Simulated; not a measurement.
## From PBE to G0W0: PtS2/PtS2 (1T bilayer)

How far does one-shot GW move the PBE gap of PtS2/PtS2 (1T bilayer)?

Program: an electronic-structure code. Level of theory: PBE, then G0W0 on it, plane waves, PAW. Results are calculated unless marked as measured.

### 1. Starting point

The cell holds 6 atoms: 2 Pt and 4 S. Its edges and angles: a = 3.570 Å, b = 3.570 Å, c = 43.100 Å, α = 90.0°, β = 90.0°, γ = 120.0°. Regions: layer 1 (PtS2), 3 atoms (1 Pt and 2 S); layer 2 (PtS2), 3 atoms (1 Pt and 2 S). Vacuum lies along c.

The start is a generated structure, not a measured one. At the settings of the band run the largest force is still 0.10 eV/Å. Spin-orbit coupling is left out unless a step names it. The Coulomb interaction is cut off across the vacuum.

### 2. Relaxing the structure

A relaxation at this level of theory: leftover forces would pass straight into the levels.

This step: DFT, PBE-D3(BJ), plane waves, PAW; PAW set soft_1.

Input file input.yaml:

```yaml
crystal:
  lattice:
    - [3.57, 0.0, 0.0]
    - [-1.785, 3.0917106915, 0.0]
    - [0.0, 0.0, 43.1]
  atoms:
    - { symbol: Pt, position: [0.0, 0.0, 0.4364269142] }
    - { symbol: S, position: [0.3333333333, 0.6666666667, 0.4651972158] }
    - { symbol: S, position: [0.6666666667, 0.3333333333, 0.4076566125] }
    - { symbol: Pt, position: [0.6666666667, 0.3333333333, 0.5635730858] }
    - { symbol: S, position: [0.3333333333, 0.6666666667, 0.5923433875] }
    - { symbol: S, position: [0.0, 0.0, 0.5348027842] }
  periodic: [true, true, false]
kpoints:
  mp_grid: { grid: [9, 9, 1] }
hamiltonian:
  xc: pbe
  dispersion: d3bj
  pseudopotentials: { kind: paw, paw: { folder: soft_1 } }
scf:
  occupations: { method: fermi_dirac, width: 0.02 }
relax:
  f_tol: 0.01
  max_steps: 100
  cell: {}
```

Run with:

```bash
dft run input.yaml --threads 4 --pin off --max-ram 17510MiB --backend cpu --events-out ev --progress --plain --runs-dir out
```

Numbers of over 12 decimals in the logs are rounded to 6 here.

Output:

```text
Engine: dft, aarch64-unknown-linux-gnu
Pseudopotentials: kind: paw
Pseudopotential: Pt, paw, valence charge 18, recommended cutoff 420 eV (normal), soft_1/Pt.paw
Pseudopotential: S, paw, valence charge 6, recommended cutoff 420 eV (normal), soft_1/S.paw
Functional definition: PBE
  parameter kappa = 0.804
  parameter beta = 0.066725
  exchange = pbe_x(kappa = kappa, mu = beta*pi^2/3)
  correlation = pbe_c(beta = beta)
Crystal: 6 atoms, lattice volume = 475.712 Å³
Basis set: ecut = 420 eV, 9151 PW (Γ), exchange–correlation on 48×48×600 points (8 copies of the dense FFT grid, shifted against one another)
Bands: 36, of which v1, the nominal top of the filled ones, is band 30 counted from 1 (29 counted from 0)
Symmetry: 6 space group operations
Space group: P3m1 (ITA 156), of the structure as read, at distance tolerance 7.8e-5 Å
k-points: 12 of 81 (time reversal used)
Non-local potential: Pt, projectors of the file, l = 0: 3, l = 1: 2, l = 2: 2, l = 3: 1
Non-local potential: S, projectors of the file, l = 0: 2, l = 1: 2, l = 2: 1
PAW form: soft (Blöchl's): semilocal exchange-correlation on the pseudo side does not see the compensation charge
PAW one-centre angular grid: Pt, 590 points (default); XC on 64 Gauss nodes
PAW one-centre angular grid: S, 110 points (default); XC on 64 Gauss nodes
Initial density: superposition of atomic densities (neutral atoms: chi_scale 0, normalization atom)
Initial wavefunctions: pseudopotential atomic-orbital guess
Functional: x = pbe(κ = 0.804, μ = 0.219515), c = pbe(β = 0.066725)
SCF iter   1: F=—  HF=-28664.462460 eV  |F-HF|=—  |Δ(HF+E_count)|=         —  Δρ=4.93e-2  dr2=1.42e1  ethr=3.10e-3  ⟨swp⟩=18.3  Hψ=3567  notcnv=0
preconditioner: auto → Resta (q_TF=auto, 1.932 Å⁻¹)  ε∞=2.8  [insulator: Δε(μ)=1.500 eV  Ē_g=8.398 eV  σ=0.020 eV  W_gap=1.00  n_scr=26 (ndim 8)  ℏωp=11.3 eV  f_vac=0.730  D(μ)=0.00/eV (n_scr^D=0)  ε∞_Penn≈2.8  vacuum switching on, ρ_ref=5.1e-3 e/Å³]
SCF iter   2: F=—  HF=-28662.947256 eV  |F-HF|=—  |Δ(HF+E_count)|=    1.52e0  Δρ=2.70e-2  dr2=5.98e0  ethr=3.10e-3  ⟨swp⟩=4.7  Hψ=1434  notcnv=0  defer=24
SCF iter   3: F=—  HF=-28661.813932 eV  |F-HF|=—  |Δ(HF+E_count)|=    1.13e0  Δρ=1.04e-2  dr2=1.79e-1  ethr=3.10e-3  ⟨swp⟩=4.0  Hψ=1099  notcnv=0  defer=23
SCF iter   4: F=—  HF=-28661.820169 eV  |F-HF|=—  |Δ(HF+E_count)|=   6.24e-3  Δρ=2.23e-3  dr2=1.21e-1  ethr=2.98e-4  ⟨swp⟩=3.5  Hψ=1051  notcnv=0  defer=24
SCF iter   5: F=—  HF=-28661.809534 eV  |F-HF|=—  |Δ(HF+E_count)|=   1.06e-2  Δρ=1.21e-3  dr2=1.28e-2  ethr=2.01e-4  ⟨swp⟩=3.3  Hψ=715  notcnv=0  defer=24
SCF iter   6: F=—  HF=-28661.808656 eV  |F-HF|=—  |Δ(HF+E_count)|=   8.78e-4  Δρ=3.77e-4  dr2=1.68e-3  ethr=2.13e-5  ⟨swp⟩=3.8  Hψ=1057  notcnv=0  defer=24
SCF iter   7: F=—  HF=-28661.808702 eV  |F-HF|=—  |Δ(HF+E_count)|=   4.65e-5  Δρ=2.01e-4  dr2=1.10e-3  ethr=2.80e-6  ⟨swp⟩=3.3  Hψ=847  notcnv=0  defer=24
SCF iter   8: F=—  HF=-28661.808638 eV  |F-HF|=—  |Δ(HF+E_count)|=   6.44e-5  Δρ=6.50e-5  dr2=7.54e-5  ethr=1.83e-6  ⟨swp⟩=2.3  Hψ=528  notcnv=0  defer=24
SCF iter   9: F=—  HF=-28661.808500 eV  |F-HF|=—  |Δ(HF+E_count)|=   1.38e-4  Δρ=4.10e-5  dr2=1.35e-5  ethr=1.26e-7  ⟨swp⟩=3.2  Hψ=808  notcnv=0  defer=24
SCF iter  10: F=—  HF=-28661.808503 eV  |F-HF|=—  |Δ(HF+E_count)|=   2.85e-6  Δρ=1.61e-5  dr2=1.45e-6  ethr=2.24e-8  ⟨swp⟩=3.1  Hψ=780  notcnv=0  defer=24
SCF iter  11: F=—  HF=-28661.808504 eV  |F-HF|=—  |Δ(HF+E_count)|=   1.17e-6  Δρ=4.60e-6  dr2=1.46e-7  ethr=2.42e-9  ⟨swp⟩=3.2  Hψ=905  notcnv=0  defer=24
SCF iter  12: F=-28661.808504 eV  HF=-28661.808504 eV  |F-HF|=5.34e-9  |Δ(HF+E_count)|=   1.22e-7  Δρ=1.33e-6  dr2=2.00e-8  ethr=1.67e-10  ⟨swp⟩=7.1  Hψ=2102  notcnv=0
SCF 1 converged in 12 iterations: F = -28661.808504 eV  dr2 = 2.00e-8
  greatest PAW one-centre occupation: 1.000 electrons in one spin orbital (limit 2), on the Pt atom at site 3 (counted from 0), in its partial waves of l = 0
relax step   1: F+E_penalty+E_count = -28661.80850392 eV  Δ(F+E_penalty+E_count) = +0.000e0 eV  max|allowed force component| = 1.742e-1 eV/Å  Δτ_max = 0.0000 Å  P = -2.860 N/m  Ω = 475.712 Å³  fix = [c, alpha, beta]  reactions: c +0.000 N/m  (12 SCF iters, dr2 threshold 1.00e-7 eV, accepted)
[...]
relax step   2: F+E_penalty+E_count = -28661.84562952 eV  Δ(F+E_penalty+E_count) = -3.713e-2 eV  max|allowed force component| = 1.225e-1 eV/Å  Δτ_max = 0.1921 Å  P = +0.446 N/m  Ω = 467.354 Å³  energy of the carried Pulay correction = +5.317e-4 eV  fix = [c, alpha, beta]  reactions: c +0.000 N/m  (11 SCF iters, dr2 threshold 6.00e-7 eV, accepted)
[...]
relax step   3: F+E_penalty+E_count = -28661.84768743 eV  Δ(F+E_penalty+E_count) = -2.058e-3 eV  max|allowed force component| = 2.730e-2 eV/Å  Δτ_max = 0.0455 Å  P = -0.014 N/m  Ω = 469.640 Å³  energy of the carried Pulay correction = +3.854e-4 eV  fix = [c, alpha, beta]  reactions: c -0.000 N/m  (8 SCF iters, dr2 threshold 6.00e-7 eV, accepted)
[...]
relax step   4: F+E_penalty+E_count = -28661.84805154 eV  Δ(F+E_penalty+E_count) = -3.641e-4 eV  max|allowed force component| = 1.817e-2 eV/Å  Δτ_max = 0.0142 Å  P = +0.036 N/m  Ω = 469.610 Å³  energy of the carried Pulay correction = +3.873e-4 eV  fix = [c, alpha, beta]  reactions: c +0.000 N/m  (9 SCF iters, dr2 threshold 4.66e-8 eV, accepted)
[...]
relax step   5: F+E_penalty+E_count = -28661.84804779 eV  Δ(F+E_penalty+E_count) = +3.747e-6 eV  max|allowed force component| = 2.651e-2 eV/Å  Δτ_max = 0.0078 Å  P = +0.100 N/m  Ω = 469.834 Å³  energy of the carried Pulay correction = +3.730e-4 eV  fix = [c, alpha, beta]  reactions: c +0.000 N/m  (9 SCF iters, dr2 threshold 2.06e-8 eV, accepted)
[...]
relax step   6: F+E_penalty+E_count = -28661.84808934 eV  Δ(F+E_penalty+E_count) = -4.155e-5 eV  max|allowed force component| = 4.278e-4 eV/Å  Δτ_max = 0.0012 Å  P = +0.002 N/m  Ω = 469.922 Å³  energy of the carried Pulay correction = +3.674e-4 eV  fix = [c, alpha, beta]  reactions: c +0.000 N/m  (7 SCF iters, dr2 threshold 4.39e-8 eV, accepted)
[...]
relax step   7: F+E_penalty+E_count = -28661.84772317 eV  Δ(F+E_penalty+E_count) = +3.662e-4 eV  max|allowed force component| = 4.216e-4 eV/Å  Δτ_max = 0.0000 Å  P = +0.004 N/m  Ω = 469.922 Å³  fix = [c, alpha, beta]  reactions: c +0.000 N/m  stress off target by 3.73e-3 N/m on what of the cell is left free  SCF on the basis re-selected at this cell (its energy is not comparable with the rows above)  (8 SCF iters)
basis re-selected at this cell: Δ(F+E_penalty+E_count) = +3.662e-4 eV, ΔP = +0.002 N/m vs the last step (what re-selecting the basis moved, of the pressure what is left beyond the Pulay correction that the steps carried, after the strain that the cell walked since its last selection, with what the two solves' SCF thresholds leave and, on support functions, any second-order correction that the steps lacked; it is no m [...]
SCF converged after 8 iterations
Free energy (F): -28661.847723 eV
Harris-Foulkes:  -28661.847723 eV  (|F-HF|=9.46e-11)
Internal energy: -28661.847723 eV  (E = F + TS)
E sigma→0 (E₀):  -28661.847723 eV
Fermi energy:    -5.213165 eV
--- Per-component energies (eV) ---
  E_band       = -1617.538051
  E_kinetic    = 1611.618349
  E_local      = -234110.480899  (includes V_loc(G=0)·N_el)
  E_nonlocal   = 543.834193
  E_hartree    = 115941.220151
  E_xc         = -819.077639
  E_vxc        = -872.074310  (∫ρ·V_xc dr)
  E_paw        = -21400.839574  (= ΣΔE_a)
  E_vpaw       = -672.878270  (= ΣTr[D̂ρ^β])
  E_aug_tail   = 0.002221  (compensation charges beyond the density's cutoff)
  E_ewald      = 109573.921423
  E_disp       = -2.045948  (pairwise vdW)
  E_smearing   = -0.000000  (= −TS)
  E_closure    = -0.000000  (closes the sum)
  Σ components = -28661.847723   (vs F -28661.847723, Δ=0.00e0)
--- Forces (eV/Å), atoms counted from 1 ---
  atom   1  Pt    -0.00000000     0.00000000    -0.00026763
  atom   2  S      0.00000000     0.00000000     0.00023650
  atom   3  S      0.00000000    -0.00000000    -0.00006935
  atom   4  Pt    -0.00000000     0.00000000     0.00042144
  atom   5  S      0.00000000    -0.00000000    -0.00004450
  atom   6  S      0.00000000     0.00000000    -0.00027770
  max |Σ_I F_I| component: 1.24e-6 eV/Å
--- 2D stress c σ (N/m, compression-positive) ---
        0.003731      -0.000000      -0.000000
        0.000000       0.003731      -0.000000
       -0.000000      -0.000000       0.000000
  P = ½ c Tr σ = 0.0037 N/m
--- Relaxed structure (6 steps of the walk, 6 accepted, 1 SCFs on fresh bases) ---
  F+E_penalty+E_count = -28661.84772317 eV   max|allowed force component| = 4.216e-4 eV/Å   (the final SCF, on the basis selected at the relaxed cell)
  cell:  # Å, volume = 469.9217 Å³
    - [3.548206, -1.6131063935796958e-18, 0]
    - [-1.774103, 3.072836, 0]
    - [0, 0, 43.1]
  atoms:
    - { symbol: Pt, position: [0, 0, 0.440499] }
    - { symbol: S, position: [0.333333, 0.666667, 0.469063] }
    - { symbol: S, position: [0.666667, 0.333333, 0.411719] }
    - { symbol: Pt, position: [0.666667, 0.333333, 0.559442] }
    - { symbol: S, position: [0.333333, 0.666667, 0.588259] }
    - { symbol: S, position: [0, 0, 0.531018] }
```

The job ended after 30 s (4 threads of Arm Neoverse V2, shared host; peak memory 0.81 GiB).

The steps of the relaxation:

```tsv
step	energy less that of the first step (eV)	largest force component (eV/Å)	volume (Å³)
1	0.0000	0.1742	475.71
2	-0.0371	0.1225	467.35
3	-0.0392	0.0273	469.64
4	-0.0395	0.0182	469.61
5	-0.0395	0.0265	469.83
6	-0.0396	0.0004	469.92
7*	-0.0392	0.0004	469.92
```

Relaxation steps marked * repeat the geometry before them on a plane-wave basis chosen anew for their cell, so energy and pressure can jump there.

The run keeps the 6 symmetry operations that it works with, so distortions that break them were not tested.

```tsv
cell as run	before	after	change
a (Å)	3.570	3.548	-0.6 %
b (Å)	3.570	3.548	-0.6 %
```

The atoms that moved most (Å, along periodic axes as changes of fractional coordinates times the final cell, across vacuum about the mean position):

```tsv
atom	dx	dy	dz	length
Pt4	0.000	0.000	-0.178	0.178
S5	0.000	0.000	-0.176	0.176
Pt1	0.000	0.000	0.176	0.176
S3	0.000	0.000	0.175	0.175
S2	0.000	0.000	0.167	0.167
S6	0.000	0.000	-0.163	0.163
```

The relaxed structure:

```cif
data_structure
_symmetry_space_group_name_H-M 'P 1'
_symmetry_Int_Tables_number 1
_cell_length_a 3.5482
_cell_length_b 3.5482
_cell_length_c 43.1000
_cell_angle_alpha 90.000
_cell_angle_beta 90.000
_cell_angle_gamma 120.000
_cell_volume 469.92
loop_
_atom_site_label
_atom_site_type_symbol
_atom_site_fract_x
_atom_site_fract_y
_atom_site_fract_z
_atom_site_occupancy
Pt1 Pt 0.00000 0.00000 0.44050 1
S2 S 0.33333 0.66667 0.46906 1
S3 S 0.66667 0.33333 0.41172 1
Pt4 Pt 0.66667 0.33333 0.55944 1
S5 S 0.33333 0.66667 0.58826 1
S6 S 0.00000 0.00000 0.53102 1
```

### 3. The PBE band structure

Levels along a band path, at the cheap level, show where the edges lie and whether the meshes to come will hold them.

This step: DFT, PBE, plane waves, PAW; PAW set soft_1.

The cell differs from the one that the last finished run ended in (c 43.100 → 38.400 Å).

Input file input.yaml:

```yaml
crystal:
  lattice:
    - [3.5482056439, 0.0, 0.0]
    - [-1.774102822, 3.0728362255, 0.0]
    - [0.0, 0.0, 38.4]
  atoms:
    - { symbol: Pt, position: [0.0, 0.0, 0.4332289893] }
    - { symbol: S, position: [0.3333333333, 0.6666666667, 0.4652881175] }
    - { symbol: S, position: [0.6666666667, 0.3333333333, 0.400925921] }
    - { symbol: Pt, position: [0.6666666667, 0.3333333333, 0.5667291691] }
    - { symbol: S, position: [0.3333333333, 0.6666666667, 0.599074079] }
    - { symbol: S, position: [0.0, 0.0, 0.5348263954] }
  periodic: [true, true, false]
kpoints:
  mp_grid: { grid: [6, 6, 1] }
  band_path:
    path:
      - [0, 0, 0]
      - [0.5, 0, 0]
      - [0.3333333333333, 0.3333333333333, 0]
      - [0, 0, 0]
    npoints: 10
hamiltonian:
  xc: pbe
  pseudopotentials: { kind: paw, paw: { folder: soft_1 } }
scf:
  occupations: { method: fermi_dirac, width: 0.02 }
  n_extra_bands: 6
output:
  eigenvalues: true
  forces: true
  stress: true
  write_density: true
  write_potential: true
  elf: true
  volumetric_format: npy
```

Output:

```text
[...]
Crystal: 6 atoms, lattice volume = 418.677 Å³
Basis set: ecut = 420 eV, 8067 PW (Γ), exchange–correlation on 48×48×540 points (8 copies of the dense FFT grid, shifted against one another)
Bands: 36, of which v1, the nominal top of the filled ones, is band 30 counted from 1 (29 counted from 0)
Symmetry: 6 space group operations
[...]
k-points: 7 of 36 (time reversal used)
[...]
SCF iter   1: F=—  HF=-28662.434955 eV  |F-HF|=—  |Δ(HF+E_count)|=         —  Δρ=5.23e-2  dr2=1.40e1  ethr=3.10e-3  ⟨swp⟩=18.4  Hψ=2101  notcnv=0
[...]
SCF iter  12: F=-28659.801078 eV  HF=-28659.801078 eV  |F-HF|=2.60e-8  |Δ(HF+E_count)|=   2.78e-7  Δρ=1.37e-6  dr2=9.78e-9  ethr=1.67e-10  ⟨swp⟩=30.3  Hψ=3082  notcnv=0
SCF 1 converged in 12 iterations: F = -28659.801078 eV  dr2 = 9.78e-9
[...]
NSCF: frozen V_eff on 31 k-points
SCF converged after 12 iterations
Free energy (F): -28659.801078 eV
[...]
Internal energy: -28659.801078 eV  (E = F + TS)
E sigma→0 (E₀):  -28659.801078 eV
Fermi energy:    -5.137719 eV
[...]
--- Forces (eV/Å), atoms counted from 1 ---
  atom   1  Pt     0.00000000     0.00000000    -0.09653958
  atom   2  S     -0.00000000     0.00000000    -0.05088202
  atom   3  S      0.00000000     0.00000000    -0.09638810
  atom   4  Pt    -0.00000000    -0.00000000     0.10352184
  atom   5  S     -0.00000000    -0.00000000     0.09458995
  atom   6  S     -0.00000000    -0.00000000     0.04569516
  max |Σ_I F_I| component: 2.75e-6 eV/Å
--- 2D stress c σ (N/m, compression-positive) ---
        3.147598      -0.000000       0.000000
       -0.000000       3.147598       0.000000
        0.000000       0.000000       0.000000
  P = ½ c Tr σ = 3.1476 N/m
--- Band table (eV; the first three rows and the last of 7) ---
  k-point 0: bands = [... 26 lower, -6.7406, -6.5629, -6.5629, -6.1023, -3.2641, -3.2641, -3.0308, -3.0308, ... 2 higher]
  k-point 1: bands = [... 26 lower, -6.5917, -6.4866, -6.4267, -5.8025, -4.3265, -4.1124, -3.6299, -3.3362, ... 2 higher]
  k-point 2: bands = [... 26 lower, -7.3162, -7.1248, -6.9986, -6.5924, -4.4031, -3.7953, -3.7032, -3.3435, ... 2 higher]
  k-point 6: bands = [... 26 lower, -7.2650, -7.1302, -6.9684, -6.9553, -4.4823, -4.2774, -4.1624, -3.7953, ... 2 higher]
```

The job ended after 8.1 s (4 threads; peak memory 0.79 GiB; 31 s of CPU time).

This step gave:

| Item | Value |
| --- | --- |
| filled bands | 30 |
| gap | 1.036 eV |
| valence top at | k = (0.067, 0.067, 0.000) |
| conduction bottom at | k = (0.250, 0.000, 0.000) |
| least direct gap | 1.395 eV |
| cell height | 38.4 Å |
| thickness between outer atoms | 7.609 Å |
| ionisation potential (top face) | 5.812 eV |
| electron affinity (top face) | 4.776 eV |

The gap is indirect, with the least direct gap 0.36 eV higher.

Electronic bands along the path, in eV, zero at the top of the highest nominally filled band:

```tsv
point	band 27	band 28	band 29	band 30	band 31	band 32	band 33	band 34
Γ	-0.99	-0.81	-0.81	-0.35	2.49	2.49	2.72	2.72
halfway	-1.10	-0.92	-0.89	-0.43	1.04	1.65	2.01	2.33
M	-2.39	-2.24	-2.18	-1.82	2.15	2.18	2.33	2.58
halfway	-1.82	-1.68	-1.43	-1.26	1.55	1.66	2.08	2.20
K	-1.51	-1.38	-1.22	-1.20	1.27	1.48	1.59	1.96
halfway	-1.30	-0.99	-0.73	-0.42	1.30	1.45	1.64	2.02
Γ	-0.99	-0.81	-0.81	-0.35	2.49	2.49	2.72	2.72
```

ELF in the ca plane at fractional y = 0.000, with atoms of Pt and S within 0.2 Å of it. It is the smooth field of the valence electrons, not physical close to the nuclei.

Values, 5 rows by 16 columns, each cell a mean:
```
0.00 0.00 0.00 0.00 0.00 0.01 0.05 0.27 0.52 0.40 0.12 0.61 0.58 0.56 0.10 0.07
0.00 0.00 0.00 0.00 0.00 0.07 0.36 0.50 0.29 0.41 0.40 0.20 0.53 0.35 0.36 0.50
0.00 0.00 0.00 0.00 0.01 0.14 0.58 0.65 0.25 0.49 0.61 0.08 0.17 0.30 0.48 0.71
0.00 0.00 0.00 0.00 0.00 0.04 0.24 0.40 0.35 0.36 0.29 0.31 0.69 0.42 0.27 0.35
0.00 0.00 0.00 0.00 0.00 0.00 0.04 0.29 0.57 0.46 0.10 0.68 0.42 0.54 0.07 0.03
```
Columns run along c (16.0 Å, from fractional 0.21 to 0.63 of the cell), rows up along a (3.5 Å). Atoms in or near the plane, at fractional coordinates: Pt at (0.43, 0.00), S at (0.53, 0.00).

Electrostatic potential energy in the ca plane at fractional y = 0.000, with atoms of Pt and S within 0.2 Å of it. With pseudopotentials it is smooth inside the atoms' cores, unlike the true potential.

Ten even steps from '0' (-52 eV) to '9' (0 eV), each cell a mean:
```
99999999999999999999850000589999611037999999
99999999999999999999973113799999853468999999
99999999999999999999988778889999988888888999
99999999999999999998888998888999999987788889
99999999999999999998888998888999999987778889
99999999999999999999888888889999999888888899
99999999999999999999986446899999976788899999
99999999999999999999961001689999720158999999
99999999999999999999850000489999602127999999
```
Columns run along c (16.0 Å, from fractional 0.21 to 0.63 of the cell; values clipped at the 3rd and 97th percentile), rows up along a (3.5 Å). Atoms in or near the plane, at fractional coordinates: Pt at (0.43, 0.00), S at (0.53, 0.00).

[end of part 1 of 2]

[Paths, hosts, dates, memory and timing lines, banners, echoed tables and standing remarks are left out of the program output.]

[Logs are printed without paths, hosts, clocks, repeated set-up lines and the standing remarks that a program may print on its own settings, such as how far it seeks lower states.]

[Runs of the session that timed out or met a known fault of the program may be left out.]

[Cells called generated may have been cut or substituted from an entry of the Crystallography Open Database or the Materials Project.]

[Hosts, paths, dates, database ids (printed as entryN), source tags and the programs' standing remarks are cut or masked in the printed files.]
